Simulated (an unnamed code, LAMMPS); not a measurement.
# Molecular dynamics of ionic liquid ethylpyridinium acetate at 400 K (225 atoms), part 2 of 2

Aim: follow ionic liquid ethylpyridinium acetate at 400 K (225 atoms) for a short time with forces from DFT, then look at structure and electrons in the last frame.

unnamed code; Kohn-Sham DFT, r2SCAN+D3(BJ), PAW (set soft_2), plane waves.

The cell: 81 C, 9 N, 117 H and 18 O. The network of contacts between molecules at the start is that of the classical potential that made the cell. The density was typed from a rule of thumb and may lie off the real one at this temperature. Only the Γ point is sampled, in a cell whose shortest periodic width is 13 Å.

So far, density (g/cm³): step 5 (local order late in the run) 1.07.

### 6. Single point at the last frame

The last frame is solved once more, with the analyses that the dynamics left out.

Input file input.yaml:

```yaml
crystal:
  lattice:
    - [13.25922, 0.0, 0.0]
    - [0.0, 13.25922, 0.0]
    - [0.0, 0.0, 13.25922]
  atoms:
    - { symbol: C, position: [0.45781, 0.29339, 0.3421] }
    - { symbol: C, position: [0.45177, 0.41025, 0.34238] }
    - { symbol: "N", position: [0.56184, 0.44798, 0.36074] }
    - { symbol: C, position: [0.6214, 0.48763, 0.29267] }
    - { symbol: C, position: [0.70125, 0.5378, 0.32655] }
    - { symbol: C, position: [0.73462, 0.54007, 0.4252] }
    - { symbol: C, position: [0.6714, 0.49682, 0.49804] }
    - { symbol: C, position: [0.58875, 0.44669, 0.45957] }
    - { symbol: H, position: [0.5032, 0.27099, 0.39783] }
    - { symbol: H, position: [0.38076, 0.26851, 0.35039] }
    - { symbol: H, position: [0.48646, 0.26531, 0.27005] }
    - { symbol: H, position: [0.40932, 0.43494, 0.40314] }
    - { symbol: H, position: [0.42404, 0.45397, 0.27919] }
    - { symbol: H, position: [0.60127, 0.4919, 0.21632] }
    - { symbol: H, position: [0.74174, 0.58648, 0.27595] }
    - { symbol: H, position: [0.80377, 0.58469, 0.44077] }
    - { symbol: H, position: [0.68229, 0.48065, 0.5796] }
    - { symbol: H, position: [0.52295, 0.42, 0.50601] }
    - { symbol: C, position: [0.44688, 0.45803, 0.03893] }
    - { symbol: C, position: [0.47604, 0.57033, 0.03399] }
    - { symbol: "N", position: [0.38442, 0.62816, 0.99311] }
    - { symbol: C, position: [0.38625, 0.68803, 0.9104] }
    - { symbol: C, position: [0.29669, 0.73099, 0.87837] }
    - { symbol: C, position: [0.21235, 0.72277, 0.93514] }
    - { symbol: C, position: [0.2108, 0.66725, 0.02442] }
    - { symbol: C, position: [0.29994, 0.61981, 0.0487] }
    - { symbol: H, position: [0.51229, 0.41319, 0.06843] }
    - { symbol: H, position: [0.39287, 0.4381, 0.09359] }
    - { symbol: H, position: [0.43197, 0.41891, 0.9679] }
    - { symbol: H, position: [0.5457, 0.58754, 0.98775] }
    - { symbol: H, position: [0.48677, 0.59897, 0.10981] }
    - { symbol: H, position: [0.4553, 0.69974, 0.87354] }
    [... 187 atom lines left out ...]
    - { symbol: C, position: [0.77889, 0.5081, 0.0539] }
    - { symbol: O, position: [0.69896, 0.5526, 0.08057] }
    - { symbol: O, position: [0.76776, 0.41435, 0.02646] }
    - { symbol: H, position: [0.8486, 0.65021, 0.05448] }
    - { symbol: H, position: [0.94403, 0.54628, 0.07144] }
    - { symbol: H, position: [0.89556, 0.55716, 0.96231] }
kpoints:
  mp_grid: { grid: [1, 1, 1] }
hamiltonian:
  xc: r2scan
  dispersion: d3bj
scf:
  occupations: { method: fixed }
output:
  forces: true
  stress: true
  populations: intrinsic
  dos:
    method: { smearing: { sigma: 0.15 } }
    de: 0.1
    projected: { site_lists: { C: [C], H: [H], "N": ["N"], O: [O] } }
  eigenvalues: true
  write_density: true
  write_potential: true
  volumetric_format: npy
```

Command:

```bash
dft run input.yaml --threads 4 --pin off --max-ram 8192MiB --backend cpu --events-out ev --progress --plain --runs-dir out
```

Wall time 2.6 min (4 threads of Arm Neoverse V1, shared host); peak memory 6.5 GiB.

The program notes that the exchange-correlation potential is rough where the density is thin.

The run gave:

```yaml
free_energy: -35944.5479 eV
free_energy_per_atom: -159.7535 eV/atom
scf_cycles: 12
pressure: -0.8198 GPa
r_m_s_force_component: 1.037 eV/Å
longest_force: 5.137 eV/Å
fermi_energy: 0.6623 eV
spacing_of_highest_filled_and_lowest_empty_level: 0.9653 eV
```

Neighbours are counted within 1.34 Å (H-C), 1.85 Å (C-C), 1.73 Å (C-O), 1.79 Å (C-N), the cutoffs taken from the dynamics.

Length of the force by element and coordination:

```csv
element,coordination,atoms,mean length of the force (eV/Å),spread,least,most
C,all,81,2.18,0.809,0.640,5.14
C,3,54,2.13,0.736,0.671,3.65
C,4,27,2.29,0.929,0.640,5.14
H,all,117,1.09,0.665,0.125,3.92
N,all,9,2.20,0.747,0.701,3.01
O,all,18,1.48,0.695,0.341,3.40
```

Intrinsic-atomic-orbital charges by element and coordination:

```csv
element,coordination,atoms,mean charge (e),spread,least,most
C,all,81,-0.140,0.309,-0.648,0.559
C,3,54,0.0094,0.247,-0.194,0.559
C,4,27,-0.440,0.172,-0.648,-0.173
H,all,117,0.198,0.0235,0.141,0.243
N,all,9,0.033,0.0108,0.0177,0.0521
O,all,18,-0.669,0.0297,-0.726,-0.611
```

Density of states as counts of states in windows of 1 eV (from the Fermi level), total and the larger projections:

```csv
from (eV),to (eV),total,C p,H s,O p,C s,N p
-14,-13,41.5,11.6,8.0,0.2,16.2,3.9
-13,-12,19.1,6.7,3.6,0.0,6.1,2.1
-12,-11,8.1,2.8,1.9,0.0,2.4,0.8
-11,-10,8.1,4.4,2.0,0.0,0.8,0.6
-10,-9,26.2,16.4,4.3,0.1,2.3,2.5
-9,-8,41.4,20.9,8.4,1.9,3.9,4.2
-8,-7,51.4,27.7,9.1,3.2,2.6,5.9
-7,-6,46.6,28.7,10.6,4.3,0.4,1.1
-6,-5,83.2,47.0,16.5,13.5,0.6,1.8
-5,-4,53.9,27.9,13.0,9.0,0.2,2.2
-4,-3,44.0,29.2,5.5,5.9,0.2,2.9
-3,-2,5.2,4.8,0.1,0.2,0.0,0.1
-2,-1,18.3,0.9,0.1,16.9,0.1,0.0
-1,0,34.8,3.1,0.5,30.0,0.5,0.1
0,1,2.9,1.5,0.0,0.8,0.0,0.4
1,2,16.7,12.6,0.3,0.1,0.1,3.1
2,3,17.3,15.6,0.2,0.1,0.1,0.4
3,4,2.0,0.2,0.9,0.0,0.3,0.0
4,5,25.1,4.8,8.5,1.2,2.7,0.1
```

With fixed occupations the program's Fermi level is the highest filled level.

Between -24 and -14 eV lie 111 more states.

The levels nearest the highest filled one (over half full), pooled over k-points and spins:

```csv
level less the highest filled one (eV),occupation
-0.416,2
-0.416,2
-0.356,2
-0.276,2
-0.111,2
0,2
0.965,0
1.13,0
1.22,0
1.40,0
1.58,0
1.60,0
```

Electrostatic potential energy in the bc plane at fractional x = 0.202, with atoms of C and N and H and O within 0.2 Å of it. With pseudopotentials it is smooth inside the atoms' cores, unlike the true potential.

Ten even steps from '0' (-42 eV) to '9' (7 eV), each cell a mean:
```
55500178999999854348999986411589999987
77763247889999985234799998300389999998
99883004328999998864799999755789999999
99986347779999999999999999999999999999
99998899999999999999999999999999999999
99999999999999999999999999999999999999
78999999999999999999999999999999999998
89999999999999999999999999999999999999
99999999999999999999999999999999999999
99999999899899999985699999999999999999
99999987568789999996799999999999999999
99888754458999999999999999999999999999
86335200689999999999999999999999999999
84002545899999722699999999999999999998
87436889999999500499999999999999999999
99889999999998513799999999999999999999
99999999999855101799999999999899999999
99998779999300466899999999999899999878
78877338999634899999999999999999999657
04400378999999999999999999999999999851
04400368999999999999999999999999999861
78764114778999999999999887889999998866
88874014668999989999999840058999998756
66621157889999835889999820048899999887
```
Columns run along b (13.3 Å; values clipped at the 3rd and 97th percentile), rows up along c (13.3 Å). Atoms in or near the plane, at fractional coordinates: C at (0.72, 0.94), C at (0.67, 0.02), C at (0.07, 0.43), C at (0.14, 0.88), N at (0.10, 0.98), C at (0.09, 0.15), C at (0.15, 0.07), H at (0.23, 0.88), H at (0.14, 0.22), H at (0.40, 0.99), H at (0.50, 0.90), O at (0.41, 0.40), O at (0.32, 0.25).

Valence density in the bc plane at fractional x = 0.202, with atoms of C and N and H and O within 0.2 Å of it. It is the smooth field of the valence electrons, not physical close to the nuclei.

Values in e/Å³, 13 rows by 16 columns, each cell a mean:
```
0.7 1.9 1.5 0.3 0.1 0.1 0.7 1.3 0.6 0.1 0.5 1.6 0.9 0.1 0.0 0.2
0.1 0.6 1.5 1.1 0.3 0.0 0.1 0.5 0.4 0.0 0.1 0.5 0.4 0.0 0.0 0.1
0.1 0.2 0.3 0.1 0.0 0.0 0.0 0.0 0.0 0.0 0.0 0.0 0.0 0.0 0.0 0.1
0.8 0.1 0.0 0.0 0.0 0.0 0.0 0.0 0.0 0.0 0.0 0.0 0.0 0.0 0.0 0.3
0.2 0.1 0.0 0.0 0.0 0.0 0.0 0.0 0.1 0.0 0.0 0.0 0.0 0.0 0.0 0.1
0.0 0.1 0.2 0.5 0.4 0.1 0.0 0.1 0.5 0.1 0.0 0.0 0.0 0.0 0.0 0.0
0.5 0.8 1.2 1.3 0.3 0.1 0.2 0.1 0.1 0.0 0.0 0.0 0.0 0.0 0.0 0.1
0.9 1.4 0.8 0.3 0.1 0.3 3.5 1.7 0.1 0.0 0.0 0.0 0.0 0.0 0.0 0.1
0.2 0.2 0.1 0.0 0.2 0.7 1.9 0.8 0.0 0.0 0.0 0.0 0.1 0.0 0.0 0.0
0.1 0.2 0.4 0.1 1.1 3.9 1.1 0.2 0.0 0.0 0.0 0.1 0.1 0.0 0.1 0.3
1.2 1.4 1.1 0.1 0.2 0.6 0.1 0.0 0.0 0.0 0.0 0.0 0.0 0.0 0.2 1.0
0.8 1.2 1.6 0.6 0.1 0.0 0.0 0.0 0.0 0.1 0.3 0.2 0.0 0.0 0.2 0.8
0.6 1.5 1.7 0.6 0.1 0.1 0.5 0.3 0.1 0.2 1.3 1.1 0.2 0.0 0.2 0.6
```
Columns run along b (13.3 Å), rows up along c (13.3 Å). Atoms in or near the plane, at fractional coordinates: C at (0.72, 0.94), C at (0.67, 0.02), C at (0.07, 0.43), C at (0.14, 0.88), N at (0.10, 0.98), C at (0.09, 0.15), C at (0.15, 0.07), H at (0.23, 0.88), H at (0.14, 0.22), H at (0.40, 0.99), H at (0.50, 0.90), O at (0.41, 0.40), O at (0.32, 0.25).

Mean intrinsic-atomic-orbital charges: C -0.14, H +0.20, N +0.03, O -0.67 e. The largest share in the top eV of filled states is O p (88 % of the projected weight), and in the lowest eV of empty states C p (77 % of the projected weight).

The surroundings of H126, picked at random, nearest first, numbered as they follow in the input and with coordinates relative to it.

```csv
atom,x,y,z,distance (Å),bonds,intrinsic-atomic-orbital charge (e),Fx,Fy,Fz (eV/Å)
H126,0.00,0.00,0.00,0.00,1,0.24,0.42,-0.45,0.36
C116,0.22,-1.08,0.07,1.11,3,-0.03,-0.30,0.71,-0.88
N111,1.36,-1.53,0.58,2.13,3,0.03,2.51,-0.17,1.19
C115,-0.58,-2.00,-0.49,2.14,3,-0.16,-2.31,-1.82,-0.23
H120,1.53,0.21,1.56,2.20,1,0.20,-0.09,0.80,0.24
O222,-0.24,2.11,-0.81,2.27,1,-0.70,2.26,1.39,0.62
H125,-1.57,-1.70,-0.80,2.45,1,0.22,0.15,0.03,-0.33
H118,2.32,0.55,-0.84,2.53,1,0.20,0.15,0.37,0.68
C110,2.25,-0.44,1.10,2.54,4,-0.21,-0.75,-0.61,-0.20
H154,-1.78,0.71,-2.29,2.99,1,0.19,0.41,-0.73,0.87
C109,3.01,0.15,-0.07,3.01,4,-0.51,-1.74,-0.02,0.18
```

The column of bonds counts only the pairs H-C within 1.34 Å, C-C within 1.85 Å, C-O within 1.73 Å, C-N within 1.79 Å; other neighbours, such as metal atoms beside each other in a compound, aren't counted, and periodic images can show an atom twice.

### 7. Outcome

| Property | Result |
| --- | --- |
| mean temperature, second half | 407.5 K |
| temperature swing, second half | 10.01 K |
| mean pressure, second half | -0.1998 GPa |
| free energy per atom | -159.7535 eV/atom |
| pressure | -0.8198 GPa |
| r.m.s. force component | 1.037 eV/Å |
| gap (highest filled to lowest empty level) | 0.9653 eV |
| wall time of the 3 DFT runs | 45 min |

Over the second half of 18 fs the temperature averages 407 K with swings of 10 K r.m.s. The run spans 0.02 ps, too short for its means to be equilibrium values. Counting bonds as in the table, 67 % of C atoms have 3, all H atoms have 1, all N atoms have 3 and all O atoms have 1 bonded neighbour. Filled and empty levels are parted by 0.965 eV (at Γ alone); a semilocal functional tends to put such gaps too low. In a disordered cell it changes from sample to sample and from frame to frame.

Caveats: The network of contacts between molecules at the start is that of the classical potential that made the cell; DFT moved the atoms only locally, and no bond changed. The pressure of a single frame lacks the kinetic term, about 0.54 GPa here.

[Logs are printed without paths, hosts, clocks, repeated set-up lines and the standing remarks that a program may print on its own settings, such as how far it seeks lower states.]

[Hosts, paths, dates, database ids (printed as entryN), source tags and the programs' standing remarks are cut or masked in the printed files.]
